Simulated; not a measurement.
# MoS2/Hf2CO2 (heterobilayer): converging the G0W0 gap

Wanted: a G0W0 gap for MoS2/Hf2CO2 (heterobilayer) that is converged in bands and cutoff, or an estimate of the limit.

Method: G0W0 on PBEsol, plane waves, PAW.

## (1) Set-up

The cell holds 8 atoms: 1 Mo, 2 S, 1 C, 2 Hf and 2 O. Cell: a = 3.195 Å, b = 3.195 Å, c = 43.900 Å, α = 90.0°, β = 90.0°, γ = 120.0°. Regions: layer 1 (MoS2), 3 atoms (1 Mo and 2 S); layer 2 (Hf2CO2), 5 atoms (1 C, 2 Hf and 2 O). Vacuum lies along c.

The structure was relaxed with PBEsol-D3(BJ). The runs that relaxed it are not among those shown. Spin-orbit coupling is left out unless a step names it. The default PAW set here is soft_2. Its files were made with PBE. The Coulomb interaction is cut off across the vacuum.

## (2) 144 empty bands, screening to 30 eV

G0W0 replaces the xc potential by the self-energy, built once from these orbitals. Only a window of levels is corrected, while the sums run over the empty bands that the input names.

File input.yaml:

```yaml
crystal:
  lattice:
    - [3.1952804352, 0.0, 0.0]
    - [-1.5976402176, 2.7671940291, 0.0]
    - [0.0, 0.0, 43.9]
  atoms:
    - { symbol: Mo, position: [0.3333333333, 0.6666666667, 0.4170173697] }
    - { symbol: S, position: [0.6666666667, 0.3333333333, 0.4519401163] }
    - { symbol: S, position: [0.6666666667, 0.3333333333, 0.3820173017] }
    - { symbol: C, position: [0.6666666667, 0.3333333333, 0.5651103016] }
    - { symbol: Hf, position: [0.3333333333, 0.6666666667, 0.5963150173] }
    - { symbol: Hf, position: [0.0, 0.0, 0.5339028096] }
    - { symbol: O, position: [0.0, 0.0, 0.6179826983] }
    - { symbol: O, position: [0.3333333333, 0.6666666667, 0.5124432339] }
  periodic: [true, true, false]
kpoints:
  mp_grid: { grid: [6, 6, 1] }
hamiltonian:
  xc: pbesol
scf:
  occupations: { method: fixed }
gw:
  n_empty_bands: 144
  ecut_chi: 30
  qp_bands: [v2, c2]
  qp_kpoints: band_edges
  screening: { model: contour_deformation }
```

Run with:

```bash
> dft run input.yaml --threads 4 --pin off --max-ram 17510MiB --backend cpu --events-out ev --progress --plain --runs-dir out
```

Numbers of over 12 decimals in the logs are rounded to 6 here.

The log of the run:

```text
Engine: dft, aarch64-unknown-linux-gnu
Pseudopotentials: kind: paw
Pseudopotential: Mo, paw, valence charge 14, recommended cutoff 420 eV (normal), Mo.paw
Pseudopotential: S, paw, valence charge 6, recommended cutoff 420 eV (normal), S.paw
Pseudopotential: C, paw, valence charge 4, recommended cutoff 420 eV (normal), C.paw
Pseudopotential: Hf, paw, valence charge 26, recommended cutoff 420 eV (normal), Hf.paw
Pseudopotential: O, paw, valence charge 6, recommended cutoff 420 eV (normal), O.paw
Functional definition: PBEsol
  exchange = pbesol_x
  correlation = pbesol_c
Crystal: 8 atoms, lattice volume = 388.162 Å³
Basis set: ecut = 420 eV, 7671 PW (Γ)
Bands: 57, of which v1, the nominal top of the filled ones, is band 47 counted from 1 (46 counted from 0)
Symmetry: 6 space group operations
Space group: P3m1 (ITA 156), of the structure as read, at distance tolerance 7.3e-5 Å
k-points: 7 of 36 (time reversal used)
Non-local potential: Mo, projectors of the file, l = 0: 3, l = 1: 2, l = 2: 2, l = 3: 1
Non-local potential: S, projectors of the file, l = 0: 2, l = 1: 2, l = 2: 2
Non-local potential: C, projectors of the file, l = 0: 2, l = 1: 2, l = 2: 1
Non-local potential: Hf, projectors of the file, l = 0: 3, l = 1: 2, l = 2: 2, l = 3: 3
Non-local potential: O, projectors of the file, l = 0: 2, l = 1: 2, l = 2: 1
PAW form: soft (Blöchl's): semilocal exchange-correlation on the pseudo side does not see the compensation charge
PAW frozen core: Mo, regenerated for the run's functional, and the local potential with it (the file was generated under x = pbe(κ = 0.804, μ = 0.219515), c = pbe(β = 0.066725))
PAW frozen core: S, regenerated for the run's functional, and the local potential with it (the file was generated under x = pbe(κ = 0.804, μ = 0.219515), c = pbe(β = 0.066725))
PAW frozen core: C, regenerated for the run's functional, and the local potential with it (the file was generated under x = pbe(κ = 0.804, μ = 0.219515), c = pbe(β = 0.066725))
PAW frozen core: Hf, regenerated for the run's functional, and the local potential with it (the file was generated under x = pbe(κ = 0.804, μ = 0.219515), c = pbe(β = 0.066725))
PAW frozen core: O, regenerated for the run's functional, and the local potential with it (the file was generated under x = pbe(κ = 0.804, μ = 0.219515), c = pbe(β = 0.066725))
PAW one-centre angular grid: Mo, 590 points (default); XC on 64 Gauss nodes
PAW one-centre angular grid: S, 110 points (default); XC on 64 Gauss nodes
PAW one-centre angular grid: C, 110 points (default); XC on 64 Gauss nodes
PAW one-centre angular grid: Hf, 590 points (default); XC on 64 Gauss nodes
PAW one-centre angular grid: O, 110 points (default); XC on 64 Gauss nodes
Initial density: superposition of atomic densities (neutral atoms: chi_scale 0, normalization atom), corrected by the library's trained network
Initial wavefunctions: pseudopotential atomic-orbital guess
Functional: x = pbesol(κ = 0.804, μ = 0.123457), c = pbesol(β = 0.046)
SCF iter   1: F=—  HF=-39240.973048 eV  |F-HF|=—  |Δ(HF+E_count)|=         —  Δρ=7.10e-3  dr2=2.31e-1  ethr=1.77e-3  ⟨swp⟩=7.3  Hψ=2118  notcnv=0  defer=53
preconditioner: auto → Resta (q_TF=auto, 2.154 Å⁻¹)  ε∞=2.8  [insulator: Δε(μ)=0.802 eV  Ē_g=11.735 eV  n_scr=30 (ndim 8)  ℏωp=15.8 eV  f_vac=0.697  ε∞_Penn≈2.8  vacuum switching on, ρ_ref=1.0e-2 e/Å³]
SCF iter   2: F=—  HF=-39240.951492 eV  |F-HF|=—  |Δ(HF+E_count)|=   2.16e-2  Δρ=4.28e-3  dr2=9.71e-2  ethr=2.46e-4  ⟨swp⟩=3.7  Hψ=928  notcnv=0  defer=56
SCF iter   3: F=—  HF=-39240.937727 eV  |F-HF|=—  |Δ(HF+E_count)|=   1.38e-2  Δρ=1.27e-3  dr2=5.53e-3  ethr=1.03e-4  ⟨swp⟩=3.1  Hψ=760  notcnv=0  defer=56
SCF iter   4: F=—  HF=-39240.939124 eV  |F-HF|=—  |Δ(HF+E_count)|=   1.40e-3  Δρ=6.66e-4  dr2=3.94e-3  ethr=5.88e-6  ⟨swp⟩=3.7  Hψ=934  notcnv=0  defer=56
SCF iter   5: F=—  HF=-39240.939166 eV  |F-HF|=—  |Δ(HF+E_count)|=   4.27e-5  Δρ=2.12e-4  dr2=2.01e-4  ethr=4.20e-6  ⟨swp⟩=2.9  Hψ=529  notcnv=0  defer=56
SCF iter   6: F=—  HF=-39240.939236 eV  |F-HF|=—  |Δ(HF+E_count)|=   6.92e-5  Δρ=1.14e-4  dr2=5.85e-5  ethr=2.14e-7  ⟨swp⟩=3.4  Hψ=976  notcnv=0  defer=54
SCF iter   7: F=—  HF=-39240.939237 eV  |F-HF|=—  |Δ(HF+E_count)|=   1.77e-6  Δρ=4.48e-5  dr2=1.14e-5  ethr=6.23e-8  ⟨swp⟩=2.7  Hψ=732  notcnv=0  defer=53
SCF iter   8: F=—  HF=-39240.939239 eV  |F-HF|=—  |Δ(HF+E_count)|=   1.68e-6  Δρ=1.36e-5  dr2=1.13e-6  ethr=1.21e-8  ⟨swp⟩=3.3  Hψ=795  notcnv=0  defer=51
SCF iter   9: F=—  HF=-39240.939240 eV  |F-HF|=—  |Δ(HF+E_count)|=   8.18e-7  Δρ=1.07e-5  dr2=1.75e-6  ethr=1.20e-9  ⟨swp⟩=3.3  Hψ=863  notcnv=0  defer=51
SCF iter  10: F=—  HF=-39240.939240 eV  |F-HF|=—  |Δ(HF+E_count)|=   6.11e-8  Δρ=4.60e-6  dr2=1.84e-7  ethr=1.20e-9  ⟨swp⟩=2.7  Hψ=578  notcnv=0  defer=51
SCF iter  11: F=-39240.939240 eV  HF=-39240.939240 eV  |F-HF|=1.09e-8  |Δ(HF+E_count)|=   4.44e-8  Δρ=2.01e-6  dr2=2.75e-8  ethr=1.06e-10  ⟨swp⟩=20.0  Hψ=2162  notcnv=0
SCF 1 converged in 11 iterations: F = -39240.939240 eV  dr2 = 2.75e-8
  greatest PAW one-centre occupation: 0.999 electrons in one spin orbital (limit 2), on the Mo atom at site 0 (counted from 0), in its partial waves of l = 0
NSCF: frozen V_eff on 7 k-points
G₀W₀ screening: q 1/7
[... further progress lines ...]
SCF converged after 11 iterations
Free energy (F): -39240.939240 eV
Harris-Foulkes:  -39240.939240 eV  (|F-HF|=1.09e-8)
Internal energy: -39240.939240 eV  (E = F + TS)
E sigma→0 (E₀):  -39240.939240 eV
Fermi energy:    -5.490417 eV
--- Per-component energies (eV) ---
  E_band       = -2043.593054
  E_kinetic    = 1943.592098
  E_local      = -672653.180163  (includes V_loc(G=0)·N_el)
  E_nonlocal   = -2149.567647
  E_hartree    = 334697.887427
  E_xc         = -1166.232749
  E_vxc        = -1185.130315  (∫ρ·V_xc dr)
  E_paw        = -18327.414771  (= ΣΔE_a)
  E_vpaw       = 2604.956951  (= ΣTr[D̂ρ^β])
  E_aug_tail   = 0.004930  (compensation charges beyond the density's cutoff)
  E_ewald      = 318411.044578
  E_core_change = 2.927057  (= ΣΔE_core)
  E_smearing   = -0.000000  (= −TS)
  E_closure    = -0.000000  (closes the sum)
  Σ components = -39240.939240   (vs F -39240.939240, Δ=0.00e0)
--- Band table (eV; the first three rows and the last of 7) ---
  k-point 0: bands = [... 43 lower, -6.8255, -5.7149, -5.4904, -5.4904, -3.2500, -3.2500, -3.2062, -3.2062, ... 6 higher]
  k-point 1: bands = [... 43 lower, -6.9383, -6.5948, -6.2373, -6.1398, -3.7758, -3.5393, -3.3917, -3.2944, ... 6 higher]
  k-point 2: bands = [... 43 lower, -7.4598, -7.0695, -6.9026, -6.6844, -4.4277, -3.7603, -3.5500, -2.5488, ... 6 higher]
  k-point 6: bands = [... 43 lower, -8.1321, -8.0808, -7.9940, -6.0260, -4.4240, -2.9414, -2.9042, -2.3832, ... 6 higher]
--- G₀W₀: contour deformation, 7 samples at zero and on the imaginary axis and 2 off it, 36 q-points, 144 empty bands' worth ---
  eigenvalues of the whole cell's RPA ε∞ on this k-mesh (on a slab, of 1 + 4πα/V) = 1.2361, 5.2391, 5.2391; static W/v taken at q = 0 is 0.354935
  bands read: the sum over 191 bands ends inside a degenerate multiplet in 1 slot, whose members it reads at an even weight; the widest, k=0: bands 191 to 192 (counted from 1) at 1/2 each
  gw.qp_kpoints: band_edges: 7 of 7 stored k-points solved, in 1 pass; an edge of the gap read off the rows below is read off those points alone
  `?` marks the rows in doubt; gw_qp.tsv's column doubts and the gw_qp event give each row's grounds
    ik  band        ε_KS         Σx   Σc(E_QP)       V_xc       Z   E_QP_lin       E_QP  E_QP is
     0    46     -5.4904   -20.1201     2.4523   -18.0055  0.7615    -5.1549    -5.1526  root
     0    47     -5.4904   -20.1201     2.4523   -18.0055  0.7615    -5.1549    -5.1526  root
     0    48     -3.2500   -12.6033    -3.8721   -17.7130  0.7549    -1.9465    -2.0125  root
     0    49     -3.2500   -12.6033    -3.8721   -17.7130  0.7549    -1.9465    -2.0125  root
     1    46     -6.2373   -19.1333     2.3326   -17.1491  0.7577    -5.8917    -5.8890  root
     1    47     -6.1398   -19.3856     1.5831   -18.3282  0.7311    -5.6199    -5.6141  root
     1    48     -3.7758   -12.1993    -3.7060   -17.0031  0.7707    -2.6353    -2.6781  root
     1    49     -3.5393   -13.3930    -3.4471   -17.9441  0.7326    -2.3797    -2.4353  root
     2    46     -6.9026   -19.1528     1.9676   -17.6118  0.7274    -6.4812    -6.4760  root
     2    47     -6.6844   -19.3585     2.6507   -17.0169  0.7529    -6.3777    -6.3753  root
     2    48     -4.4277   -12.9366    -3.1586   -17.0708  0.7716    -3.4231    -3.4521  root
     2    49     -3.7603   -15.2559    -3.5662   -20.1216  0.7265    -2.3770    -2.4608  root
     3    46     -6.6179   -19.9648     2.8239   -17.4130  0.7530    -6.3475    -6.3458  root
     3    47     -6.5911   -18.1282     1.7763   -16.6947  0.7368    -6.2511    -6.2482  root
     3    48     -4.7019   -13.1955    -2.9552   -17.0794  0.7718    -3.7494    -3.7731  root
     3    49     -3.7840   -16.4609    -3.8779   -21.7656  0.7214    -2.2438    -2.3571  root ?
     4    46     -6.8623   -20.8162     3.1342   -17.7912  0.7436    -6.7534    -6.7531  root
     4    47     -6.7555   -19.7451     1.8153   -18.4808  0.7237    -6.2118    -6.2046  root
     4    48     -3.9576   -13.6497    -3.3584   -18.1538  0.7370    -2.7577    -2.8119  root
     4    49     -3.5771   -12.2942    -3.7767   -17.2140  0.7649    -2.3843    -2.4340  root
     5    46     -7.3448   -21.3420     3.4294   -18.0031  0.7412    -7.2546    -7.2543  root
     5    47     -6.5153   -19.2513     1.5206   -18.2969  0.7304    -5.9562    -5.9491  root
     5    48     -3.7815   -15.3927    -3.5035   -20.1748  0.7289    -2.4221    -2.5031  root
     5    49     -3.6408   -12.9736    -3.5547   -17.6455  0.7607    -2.4761    -2.5236  root
     6    46     -7.9940   -19.9990     3.1807   -17.0158  0.7042    -7.7978    -7.7965  root
     6    47     -6.0260   -19.3029     1.0102   -18.9709  0.7339    -5.3562    -5.3477  root
     6    48     -4.4240   -16.0245    -3.0891   -20.4387  0.7316    -3.0217    -3.0989  root
     6    49     -2.9414   -12.1892    -3.9916   -17.3555  0.7407    -1.7018    -1.7667  root
```

The job ended after 91 s (4 threads of Arm Neoverse V1, shared host; peak memory 2 GiB).

Numbers from this step:

| Quantity | Value |
| --- | --- |
| bands summed | 191 |
| plane waves in the screening matrix | 177 |
| q-points in the mesh | 36 |
| G0W0 gap on the mesh | 1.380 eV |
| k of the valence top | 0, 0, 0 |
| k of the conduction bottom | 0, -0.5, 0 |
| starting gap on the mesh | 0.7886 eV |
| Z at the valence top | 0.7615 |
| Z at the conduction bottom | 0.7718 |
| least direct G0W0 gap on the computed points | 2.249 eV |

The gap on the mesh goes from 0.79 eV to 1.38 eV, a correction of +0.59 eV. Between the two edge states, bare exchange in place of the xc potential would open the gap by 6.00 eV, and correlation takes back 5.41 eV.

## (3) 359 empty bands, screening to 55 eV

Bands and screening cutoff are moved together, since each hides the error of the other.

input.yaml: that of step 2 with these lines changed.

```diff
@@ -21,5 +21,6 @@
   occupations: { method: fixed }
+  convergence: { dr2_threshold: 1.0e-10 }
 gw:
-  n_empty_bands: 144
-  ecut_chi: 30
+  n_empty_bands: 359
+  ecut_chi: 55.0
   qp_bands: [v2, c2]
```

The log of the run:

```text
[...]
Crystal: 8 atoms, lattice volume = 388.162 Å³
Basis set: ecut = 420 eV, 7671 PW (Γ)
Bands: 57, of which v1, the nominal top of the filled ones, is band 47 counted from 1 (46 counted from 0)
Symmetry: 6 space group operations
[...]
k-points: 7 of 36 (time reversal used)
[...]
SCF iter   1: F=—  HF=-39240.973048 eV  |F-HF|=—  |Δ(HF+E_count)|=         —  Δρ=7.10e-3  dr2=2.31e-1  ethr=1.77e-3  ⟨swp⟩=7.3  Hψ=2118  notcnv=0  defer=53
[...]
SCF iter  14: F=-39240.939240 eV  HF=-39240.939240 eV  |F-HF|=3.20e-10  |Δ(HF+E_count)|=  1.53e-10  Δρ=1.29e-7  dr2=6.04e-11  ethr=1.00e-12  ⟨swp⟩=22.3  Hψ=2562  notcnv=0
SCF 1 converged in 14 iterations: F = -39240.939240 eV  dr2 = 6.04e-11
[...]
NSCF: frozen V_eff on 7 k-points
G₀W₀ screening: q 1/7
[... further progress lines ...]
SCF converged after 14 iterations
Free energy (F): -39240.939240 eV
[...]
Internal energy: -39240.939240 eV  (E = F + TS)
E sigma→0 (E₀):  -39240.939240 eV
Fermi energy:    -5.490187 eV
[...]
--- Band table (eV; the first three rows and the last of 7) ---
  k-point 0: bands = [... 43 lower, -6.8253, -5.7146, -5.4902, -5.4902, -3.2498, -3.2498, -3.2060, -3.2060, ... 6 higher]
  k-point 1: bands = [... 43 lower, -6.9381, -6.5946, -6.2370, -6.1395, -3.7756, -3.5390, -3.3915, -3.2941, ... 6 higher]
  k-point 2: bands = [... 43 lower, -7.4595, -7.0693, -6.9024, -6.6842, -4.4274, -3.7600, -3.5497, -2.5486, ... 6 higher]
  k-point 6: bands = [... 43 lower, -8.1319, -8.0806, -7.9937, -6.0257, -4.4238, -2.9412, -2.9040, -2.3830, ... 6 higher]
[...]
0    46     -5.4902   -20.1201     2.2146   -18.0055  0.7501    -5.3904    -5.3901  root
     0    47     -5.4902   -20.1201     2.2146   -18.0055  0.7501    -5.3904    -5.3901  root
     0    48     -3.2498   -12.6026    -4.1867   -17.7125  0.7473    -2.2958    -2.3266  root
     0    49     -3.2498   -12.6026    -4.1867   -17.7125  0.7473    -2.2958    -2.3266  root
     1    46     -6.2370   -19.1334     2.0566   -17.1491  0.7479    -6.1649    -6.1647  root
     1    47     -6.1395   -19.3856     1.2455   -18.3282  0.7229    -5.9522    -5.9514  root
     1    48     -3.7756   -12.1993    -3.9500   -17.0031  0.7634    -2.8993    -2.9218  root
     1    49     -3.5390   -13.3930    -3.7579   -17.9441  0.7238    -2.7211    -2.7459  root
[...]
6    46     -7.9937   -19.9991     2.9196   -17.0158  0.6963    -8.0574    -8.0573  root
     6    47     -6.0257   -19.3029     0.6266   -18.9709  0.7252    -5.7329    -5.7311  root
     6    48     -4.4238   -16.0246    -3.4636   -20.4387  0.7229    -3.4425    -3.4732  root
     6    49     -2.9412   -12.1892    -4.3018   -17.3555  0.7336    -2.0464    -2.0766  root
```

Elapsed: 5.9 min, on 4 threads; peak memory 4.3 GiB; 22 min of CPU time.

Numbers from this step:

```yaml
bands_summed: 406
plane_waves_in_the_screening_matrix: 311
q_points_in_the_mesh: 36
g0w0_gap_on_the_mesh: 1.450 eV
k_of_the_valence_top: 0, 0, 0
k_of_the_conduction_bottom: 0, -0.5, 0
starting_gap_on_the_mesh: 0.7886 eV
z_at_the_valence_top: 0.7501
z_at_the_conduction_bottom: 0.7632
least_direct_g0w0_gap_on_the_computed_points: 2.258 eV
```

Against the run with 6×6×1 mesh, 144 empty bands, screening to 30 eV, the gap moves by +0.07 eV.

## (4) Convergence and cost

Times are wall times on 4 threads of Arm Neoverse V1, shared host, good to a factor of about two.

| mesh | files | frequency | bands summed | cutoff (eV) | start (eV) | G0W0 (eV) | time | host memory (GiB) |
| --- | --- | --- | --- | --- | --- | --- | --- | --- |
| 6×6×1 | default PAW | contour deformation | 191 | 30 | 0.789 | 1.380 | 91 s | 2.0 |
| 6×6×1 | default PAW | contour deformation | 406 | 55 | 0.789 | 1.450 | 5.9 min | 4.3 |

How the two edges are built up, in eV (the quasiparticle level is the starting level plus Σx plus Σc less Vxc):

| run | edge | start | Σx | Σc | Vxc | Z | QP |
| --- | --- | --- | --- | --- | --- | --- | --- |
| 191 bands | valence top | -5.49 | -20.12 | 2.45 | -18.01 | 0.76 | -5.15 |
| 191 bands | conduction bottom | -4.70 | -13.20 | -2.96 | -17.08 | 0.77 | -3.77 |
| 406 bands | valence top | -5.49 | -20.12 | 2.21 | -18.01 | 0.75 | -5.39 |
| 406 bands | conduction bottom | -4.70 | -13.20 | -3.12 | -17.08 | 0.76 | -3.94 |

## (5) What came out

```json
{
  "191 bands, 30 eV": "1.380 eV",
  "406 bands, 55 eV": "1.450 eV",
  "estimated limit in bands and cutoff": "1.51 eV",
  "mesh and start": "6×6×1, PBEsol"
}
```

What this shows: A line in one over the bands through the two rungs gives 1.51 eV, +0.06 eV from the top rung; with two points alone it is an unchecked estimate. The rungs stand 0.13 eV (191 bands) and 0.06 eV (406 bands) from it. From 191 to 406 bands the gap moves by +0.07 eV while the time grows 3.8-fold. Σc changes by −0.24 eV at the valence top and −0.17 eV at the conduction bottom, so the levels themselves move more than the gap between them. The mesh in the plane is coarse for a sheet; gap and any exciton binding can still move on denser ones. The many-body steps are scalar-relativistic: spin-orbit coupling is not in them.

[Paths, hosts, dates, memory and timing lines, banners, echoed tables and standing remarks are left out of the program output.]

[Logs are printed without paths, hosts, clocks, repeated set-up lines and the standing remarks that a program may print on its own settings, such as how far it seeks lower states.]

[Runs of the session that timed out or met a known fault of the program may be left out.]

[Cells called generated may have been cut or substituted from an entry of the Crystallography Open Database or the Materials Project.]

[Hosts, paths, dates, database ids (printed as entryN), source tags and the programs' standing remarks are cut or masked in the printed files.]
